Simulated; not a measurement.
## WS2 monolayer (1T) under biaxial strain in the plane of the sheet

Aim: how do the optical modes of WS2 monolayer (1T) shift and split under this strain?

Calculated with an electronic-structure code; DFT PBEsol, scalar-relativistic, plane waves, PAW; PAW set soft_1.

## 1. Starting point

The cell holds 3 atoms: 1 W and 2 S. Cell: a = 3.170 Å, b = 3.170 Å, c = 29.504 Å, α = 90.0°, β = 90.0°, γ = 120.0°. Vacuum lies along c. The height across the vacuum is the one that the program set for its solve, not the one typed.

## 2. A rough relaxation first

A rough relaxation comes first, because large forces or stress need no tight tolerances yet. The program lengthens the typed cell of 20.0 Å along the normal to 29.5 Å, as its cut-off of the electrostatics needs, and moves no atom.

input.yaml

```yaml
crystal:
  lattice:
    - [3.17, 0.0, 0.0]
    - [-1.585, 2.7453, 0.0]
    - [0.0, 0.0, 20.0]
  atoms:
    - { symbol: W, position: [0.0, 0.0, 0.5] }
    - { symbol: S, position: [0.333333, 0.666667, 0.5713] }
    - { symbol: S, position: [0.666667, 0.333333, 0.4287] }
  periodic: [true, true, false]
kpoints:
  mp_grid: { grid: [9, 9, 1] }
hamiltonian:
  xc: pbesol
  pseudopotentials: { kind: paw, paw: { folder: soft_1 }, xc_functional: pbe }
scf:
  occupations: { method: gaussian, width: 0.1 }
output:
  forces: true
  stress: true
  eigenvalues: true
relax:
  adjacent_minimum: "off"
  f_tol: 0.05
  max_steps: 80
  cell: { stress_2d_tol: 0.02 }
```

Started as:

```sh
> dft run input.yaml --threads 4 --pin off --max-ram 16384MiB --backend cpu --events-out ev --progress --plain --runs-dir out
```

Numbers of over 12 decimals in the logs are rounded to 6 here.

Output:

```text
[...]
F+E_penalty+E_count = -12029.16153148 eV   max|allowed force component| = 2.243e-3 eV/Å   (the final SCF, on the basis selected at the relaxed cell)
  cell:  # Å, volume = 252.9721 Å³
    - [3.146520, 0.0, 0]
    - [-1.573260, 2.724967, 0]
    - [0, 0, 29.504]
  atoms:
    - { symbol: W, position: [0, 0, 0.338937] }
    - { symbol: S, position: [0.333333, 0.666667, 0.392775] }
    - { symbol: S, position: [0.666667, 0.333333, 0.285099] }
[key lines of the parts left out:]
SCF converged after 6 iterations
Free energy (F): -12029.161531 eV
Fermi energy:    -4.985531 eV
P = ½ c Tr σ = 0.0013 N/m
```

Wall time 6.9 s (4 threads of Arm Neoverse V1, shared host); peak memory 0.53 GiB; 25 s of CPU time.

Step by step:

```
step  energy less that of the first step (eV)  largest force component (eV/Å)  volume (Å³)
   1                                   0.0000                          2.8510       256.76
   2                                  -0.4032                          0.4223       254.18
   3                                  -0.4143                          0.0569       253.66
   4                                  -0.4146                          0.0021       252.97
  5*                                  -0.4144                          0.0022       252.97
```

Relaxation steps marked * repeat the geometry before them on a plane-wave basis chosen anew for their cell, so energy and pressure can jump there.

The run keeps the 12 symmetry operations that it works with, so distortions that break them were not tested.

```
cell as run  before  after  change
      a (Å)   3.170  3.147  -0.7 %
      b (Å)   3.170  3.147  -0.7 %
```

The atoms that moved most (Å, along periodic axes as changes of fractional coordinates times the final cell, across vacuum about the mean position):

```
atom     dx     dy      dz  length
  S3  0.000  0.000  -0.162   0.162
  S2  0.000  0.000   0.162   0.162
```

Final coordinates:

```xyz
3
Lattice="3.1465 0.0000 0.0000 -1.5733 2.7250 0.0000 0.0000 0.0000 29.5040" Properties=species:S:1:pos:R:3
W     0.0000    0.0000   10.0000
S     0.0000    1.8166   11.5884
S     1.5733    0.9083    8.4116
```

This step gave:

| Item | Value |
| --- | --- |
| gap on the k-mesh | 0 eV |
| area per atom | 2.858 Å² |

The relaxation ends with a largest force component of 0.0022 eV/Å.

## 3. Relaxation

The cell and atoms are relaxed, since residual forces and stress would shift the frequencies.

input.yaml, the sections that differ from step 2:

```yaml
crystal:
  lattice:
    - [3.1465204505, 0.0, 0.0]
    - [-1.5732602253, 2.7249666437, 0.0]
    - [0.0, 0.0, 29.504]
  atoms:
    - { symbol: W, position: [0.0, 0.0, 0.3389370933] }
    - { symbol: S, position: [0.3333333333, 0.6666666667, 0.3927749123] }
    - { symbol: S, position: [0.6666666667, 0.3333333333, 0.2850992742] }
  periodic: [true, true, false]
kpoints:
  mp_grid: { grid: [15, 15, 1] }
relax:
  adjacent_minimum: "off"
  f_tol: 0.005
  max_steps: 80
  cell: { stress_2d_tol: 0.02 }
# hamiltonian, scf, output: as in step 2
```

Output:

```text
[...]
Crystal: 3 atoms, lattice volume = 252.972 Å³
Basis set: ecut = 420 eV, 4923 PW (Γ), exchange–correlation on 48×48×400 points (8 copies of the dense FFT grid, shifted against one another)
Bands: 17, of which v1, the nominal top of the filled ones, is band 13 counted from 1 (12 counted from 0)
Symmetry: 12 space group operations
[...]
k-points: 27 of 225
[...]
--- Relaxed structure (3 steps of the walk, 3 accepted, 1 SCFs on fresh bases) ---
[...]
cell:  # Å, volume = 252.8709 Å³
    - [3.145891, 2.8861842973741454e-11, 0]
    - [-1.572945, 2.724421, 0]
    - [0, 0, 29.504]
  atoms:
    - { symbol: W, position: [0, 0, 0.338937] }
    - { symbol: S, position: [0.333333, 0.666667, 0.392828] }
    - { symbol: S, position: [0.666667, 0.333333, 0.285046] }
[key lines of the parts left out:]
SCF converged after 8 iterations
Free energy (F): -12029.159897 eV
Fermi energy:    -4.872670 eV
P = ½ c Tr σ = -0.0041 N/m
```

Elapsed: 9.7 s, on 4 threads; peak memory 0.58 GiB.

Little changed from the start: no atom moved by 0.005 Å and no cell edge by 0.1 %.

This step gave:

* area per atom: 2.857 Å²

## 4. Tight relaxation

Phonons need small forces and stress, so the relaxation is finished with tight tolerances on 15×15×1 k points.

input.yaml

```yaml
crystal:
  lattice:
    - [3.1458908986, 0.0, 0.0]
    - [-1.5729454493, 2.7244214357, 0.0]
    - [0.0, 0.0, 29.504]
  atoms:
    - { symbol: W, position: [0.0, 0.0, 0.3389370933] }
    - { symbol: S, position: [0.3333333333, 0.6666666667, 0.3928278806] }
    - { symbol: S, position: [0.6666666667, 0.3333333333, 0.2850463059] }
  periodic: [true, true, false]
kpoints:
  mp_grid: { grid: [15, 15, 1] }
hamiltonian:
  xc: pbesol
  pseudopotentials: { kind: paw, paw: { folder: soft_1 }, xc_functional: pbe }
scf:
  occupations: { method: methfessel_paxton, width: 0.2 }
output:
  forces: true
  stress: true
  eigenvalues: true
  write_density: true
  write_potential: true
  elf: true
  volumetric_format: npy
relax:
  adjacent_minimum: "off"
  f_tol: 0.001
  max_steps: 60
  cell: { stress_2d_tol: 0.002 }
```

Output:

```text
[...]
Crystal: 3 atoms, lattice volume = 252.871 Å³
Basis set: ecut = 420 eV, 4923 PW (Γ), exchange–correlation on 48×48×400 points (8 copies of the dense FFT grid, shifted against one another)
Bands: 17, of which v1, the nominal top of the filled ones, is band 13 counted from 1 (12 counted from 0)
Symmetry: 12 space group operations
[...]
k-points: 27 of 225
[...]
k-point 26: bands = [... 9 lower, -9.1359, -9.1359, -9.0833, -4.2941, -4.2941, -3.8375, -1.1468, -1.1468]
--- Relaxed structure (3 steps of the walk, 3 accepted, 1 SCFs on fresh bases) ---
[...]
cell:  # Å, volume = 252.6218 Å³
    - [3.144341, 0.0, 0]
    - [-1.572171, 2.723079, 0]
    - [0, 0, 29.504]
  atoms:
    - { symbol: W, position: [0, 0, 0.338937] }
    - { symbol: S, position: [0.333333, 0.666667, 0.392865] }
    - { symbol: S, position: [0.666667, 0.333333, 0.285009] }
[key lines of the parts left out:]
SCF converged after 9 iterations
Free energy (F): -12029.156638 eV
Fermi energy:    -4.869871 eV
P = ½ c Tr σ = 0.0001 N/m
```

Elapsed: 11 s, on 4 threads; peak memory 0.59 GiB; 42 s of CPU time.

Little changed from the start: no atom moved by 0.005 Å and no cell edge by 0.1 %.

Numbers from this step:

* area per atom: 2.854 Å²

Valence density in the ac plane at fractional y = 0.000, with atoms of W within 0.2 Å of it. It is the smooth field of the valence electrons, not physical close to the nuclei.

Ten steps, logarithmic in the rise over the least value, from '_' (0.0 e/Å³) to '@' (4.3 e/Å³), each cell a mean:
```
________________________________
________________________________
________________________________
________________________________
________________________________
________________________________
________________________________
________________________________
________________________________
________________________________
________________________________
________________________________
________________________________
____......::::::::::::::......__
----========++++++++++========--
@@@@@@%%##++==========++##%%@@@@
%%%%##**++++++++++++++++++**##%%
::::::----==============----::::
________________________________
________________________________
________________________________
________________________________
________________________________
________________________________
```
Columns run along a (3.1 Å), rows up along c (29.5 Å). Atoms in or near the plane, at fractional coordinates: W at (0.00, 0.34).

ELF in the ac plane at fractional y = 0.000, with atoms of W within 0.2 Å of it. It is the smooth field of the valence electrons, not physical close to the nuclei.

Ten even steps from '_' (0.00) to '@' (0.77), each cell a mean:
```
________________________________
________________________________
________________________________
________________________________
________________________________
________________________________
________________________________
________________________________
________________________________
________________________________
________________________________
________________________________
________________________________
______..::==++**##**++==::..____
::::::==**%%@@@@@@@@@@%%**==::::
==++####++----++++++----++####++
++++++++==++**######**++==++++++
__....--++##@@@@@@@@@@##++--....
__________..::------::..________
________________________________
________________________________
________________________________
________________________________
________________________________
```
Columns run along a (3.1 Å), rows up along c (29.5 Å). Atoms in or near the plane, at fractional coordinates: W at (0.00, 0.34).

Electrostatic potential energy in the ac plane at fractional y = 0.000, with atoms of W within 0.2 Å of it. With pseudopotentials it is smooth inside the atoms' cores, unlike the true potential.

Ten even steps from '0' (-23 eV) to '9' (0 eV), each cell a mean:
```
9999999999999999
9999999999999999
9999999999999999
9999999999999999
9999999999999999
9999999999999999
9999999999999999
9999999999999999
9999999999999999
9999999999999999
9999999999999999
9999999999999999
9999999999999999
9999999999999999
7777776555677777
0000125777521000
2223456666654322
9999887666788999
9999999999999999
9999999999999999
9999999999999999
9999999999999999
9999999999999999
9999999999999999
```
Columns run along a (3.1 Å; values clipped at the 3rd and 97th percentile), rows up along c (29.5 Å). Atoms in or near the plane, at fractional coordinates: W at (0.00, 0.34).

The largest force component left is 0.071 meV/Å, within the tolerances set.

## 5. Modes at rest

Phonons follow from the second derivative of the energy, found here by linear response.

The modes at rest are the reference of the series.

input.yaml, the sections that differ from step 4:

```yaml
crystal:
  lattice:
    - [3.144341319, 0.0, 0.0]
    - [-1.5721706595, 2.7230794605, 0.0]
    - [0.0, 0.0, 29.504]
  atoms:
    - { symbol: W, position: [0.0, 0.0, 0.3389370933] }
    - { symbol: S, position: [0.3333333333, 0.6666666667, 0.3928648572] }
    - { symbol: S, position: [0.6666666667, 0.3333333333, 0.2850093294] }
  periodic: [true, true, false]
output:
  eigenvalues: true
phonons:
  method: dfpt
# kpoints, hamiltonian, scf: as in step 4
# relax: removed
```

Output:

```text
Warning: crystal.symmetry: narrowed to the stabiliser of the run's FFT grids — unitary ops 12 → 6. A phonons.method: dfpt run fills in the rows of the dynamical matrix that it does not solve by its symmetry operations, which is exact only for operations that map its FFT grids onto themselves: filled in by any other, the frequencies could depend on the order in which like atoms are typed, or, by more than the grids' own error, on where the crystal sits among the grids' points. Excluded: 6 operations. The run can therefore solve more perturbations, solve them on more k-points, or both, and cost more. [rest of the remark cut]
[...]
Crystal: 3 atoms, lattice volume = 252.622 Å³
Basis set: ecut = 420 eV, 4923 PW (Γ), exchange–correlation on 48×48×400 points (8 copies of the dense FFT grid, shifted against one another)
Bands: 17, of which v1, the nominal top of the filled ones, is band 13 counted from 1 (12 counted from 0)
Symmetry: 12 space group operations
k-points: 64 of 225 (irreducible under 2 space group operations, time reversal used)
[...]
SCF iter   1: F=—  HF=-12029.578995 eV  |F-HF|=—  |Δ(HF+E_count)|=         —  Δρ=2.03e-2  dr2=1.23e0  ethr=3.10e-3  ⟨swp⟩=16.3  Hψ=11996  notcnv=0
[...]
SCF iter  11: F=-12029.156638 eV  HF=-12029.156638 eV  |F-HF|=3.09e-11  |Δ(HF+E_count)|=  2.35e-10  S|Δr|=    0.00e0  Δρ=9.72e-9  dr2=4.55e-13  ethr=1.00e-12  ⟨swp⟩=16.3  Hψ=10105  notcnv=0
SCF 1 converged in 11 iterations: F = -12029.156638 eV  dr2 = 4.55e-13
[...]
DFPT response loops at Γ: preconditioner auto → none (partly filled bands, converged f_vac=0.761); β = 0.50; Broyden in place of MSR1
SCF converged after 11 iterations
[...]
Free energy (F): -12029.156638 eV
[...]
Internal energy: -12029.154765 eV  (E = F + TS)
E sigma→0 (E₀):  -12029.156170 eV
Entropy (-TS):   -0.001873 eV (-0.624 meV/atom)
Fermi energy:    -4.869870 eV
[...]
--- Band table (eV; the first three rows and the last of 64) ---
  k-point 0: bands = [... 9 lower, -8.2947, -6.0076, -5.6839, -5.6839, -5.2388, -5.2388, -1.3869, -1.3869]
  k-point 1: bands = [... 9 lower, -7.9964, -6.3946, -6.1030, -5.9388, -4.9511, -4.8287, -1.6505, -1.4198]
  k-point 2: bands = [... 9 lower, -7.8023, -7.3262, -6.6036, -6.0301, -4.7011, -4.3532, -2.0911, -1.4610]
  k-point 63: bands = [... 9 lower, -9.5641, -9.2192, -8.1073, -5.2498, -4.6139, -2.5295, -2.4292, -0.2510]
--- Phonons (Γ-DFPT): 6 representative perturbations + reference, on 64 of 225 k-points (Σ response iterations 32) ---
  ASR residual: 1.748e-5 → 0.000e0 eV/Å²; symmetrization residual: 1.587e-5 eV/Å²
  The last average, over the group as it would stand without the narrowing to the FFT grids, took up to 1.458e-6 eV/Å² of the zone centre's force constants
  ASR residual per site (eV/Å²): 1.75e-5 1.55e-5 1.43e-5
  Γ frequencies (cm⁻¹): 0.00 0.00 0.00 218.98 218.98 272.87 272.87 368.42 386.47
  non-analytic LO–TO correction: not included (Born effective charges unavailable; polar crystals: no LO–TO splitting at Γ)
```

The job ended after 62 s (4 threads; peak memory 1.2 GiB; 3.9 min of CPU time).

The column dr2 measures how far the density is from self-consistency, as an energy; F and HF (Harris–Foulkes) agree once it is small.

Numbers from this step:

```
sum-rule residual before enforcement                    : 1.75e-5 eV/Å²
point group                                             : -3m
highest optical mode at the zone centre (no LO-TO term) : 386.5 cm⁻¹
lowest optical zone-centre mode                         : 219.0 cm⁻¹
```

Patterns of degenerate modes are one choice out of their space. The modes at Γ (shares of kinetic energy by element, %):

```
mode  frequency (cm⁻¹)  symmetry  W %  S %
   1               0.0  acoustic   74   26
   2               0.0  acoustic   74   26
   3               0.0  acoustic   74   26
   4             219.0        Eu   26   74
   5             219.0        Eu   26   74
   6             272.9        Eg    0  100
   7             272.9        Eg    0  100
   8             368.4       A1g    0  100
   9             386.5       A2u   26   74
```

Displacements in mode 5 (219.0 cm⁻¹), the largest set to 1:
```
W1   0.01 -0.35  0.00
S2  -0.04  1.00  0.00
S3  -0.04  1.00  0.00
```

Displacements in mode 8 (368.4 cm⁻¹), the largest set to 1:
```
W1   0.00  0.00  0.00
S2   0.00  0.00  1.00
S3   0.00  0.00 -1.00
```

Before it was imposed, the acoustic sum rule was missed by 1.7e-5 eV/Å². Small misses are needed for a sound result but don't prove that mesh and cutoff are converged. The lowest optical mode is real, 219 cm⁻¹.

## 6. A member of the series: biaxial strain of +5 % in the plane of the sheet

The cell takes a biaxial strain of +5 % in the plane of the sheet. The cell is held, and the atoms relax in it.

input.yaml, the sections that differ from step 5:

```yaml
crystal:
  lattice:
    - [3.301558385, 0.0, 0.0]
    - [-1.6507791925, 2.8592334335, 0.0]
    - [0.0, 0.0, 29.504]
  atoms:
    - { symbol: W, position: [0.0, 0.0, 0.3389370933] }
    - { symbol: S, position: [0.3333333333, 0.6666666667, 0.390469916] }
    - { symbol: S, position: [0.6666666667, 0.3333333333, 0.2874042706] }
  periodic: [true, true, false]
output:
  forces: true
  stress: true
  eigenvalues: true
relax:
  adjacent_minimum: "off"
  f_tol: 0.001
  max_steps: 60
# kpoints, hamiltonian, scf: as in step 5
# phonons: removed
```

Output:

```text
[...]
--- Relaxed structure (5 steps of the walk, 5 accepted, 0 SCFs on fresh bases) ---
  F+E_penalty+E_count = -12029.03690922 eV   max|allowed force component| = 3.591e-6 eV/Å
  cell:  # Å, volume = 278.5156 Å³
    - [3.301558, 0.0, 0.0]
    - [-1.650779, 2.859233, 0.0]
    - [0.0, 0.0, 29.504]
  atoms:
    - { symbol: W, position: [0, 0, 0.338937] }
    - { symbol: S, position: [0.333333, 0.666667, 0.389899] }
    - { symbol: S, position: [0.666667, 0.333333, 0.287976] }
[key lines of the parts left out:]
SCF converged after 4 iterations
Free energy (F): -12029.036909 eV
Fermi energy:    -4.957437 eV
P = ½ c Tr σ = -4.2603 N/m
```

It took 11 s on 4 threads; peak memory 0.59 GiB.

Relaxation path:

```
step  energy less that of the first step (eV)  largest force component (eV/Å)
   1                                   0.0000                          0.2575
   2                                  -0.0035                          0.1188
   3                                  -0.0044                          0.0014
   4                                  -0.0044                          0.0014
   5                                  -0.0044                          0.0000
```

Forces are held to the 12 operations that the run works with; a distortion that breaks them can't arise in this run.

The atoms that moved most (Å):

```
atom     dx     dy      dz  length
  S2  0.000  0.000  -0.017   0.017
  S3  0.000  0.000   0.017   0.017
```

Final coordinates:

```cif
data_structure
_symmetry_space_group_name_H-M 'P 1'
_symmetry_Int_Tables_number 1
_cell_length_a 3.3016
_cell_length_b 3.3016
_cell_length_c 29.5040
_cell_angle_alpha 90.000
_cell_angle_beta 90.000
_cell_angle_gamma 120.000
_cell_volume 278.52
loop_
_atom_site_label
_atom_site_type_symbol
_atom_site_fract_x
_atom_site_fract_y
_atom_site_fract_z
_atom_site_occupancy
W1 W 0.00000 0.00000 0.33894 1
S2 S 0.33333 0.66667 0.38990 1
S3 S 0.66667 0.33333 0.28798 1
```

This step gave:

```yaml
area_per_atom: 3.147 Å²
```

The largest force component left is 0.0036 meV/Å.

(Continued in part 2 of 2.)

[Logs are printed without paths, hosts, clocks, repeated set-up lines and the standing remarks that a program may print on its own settings, such as how far it seeks lower states.]

[Hosts, paths, dates, database ids (printed as entryN), source tags and the programs' standing remarks are cut or masked in the printed files.]
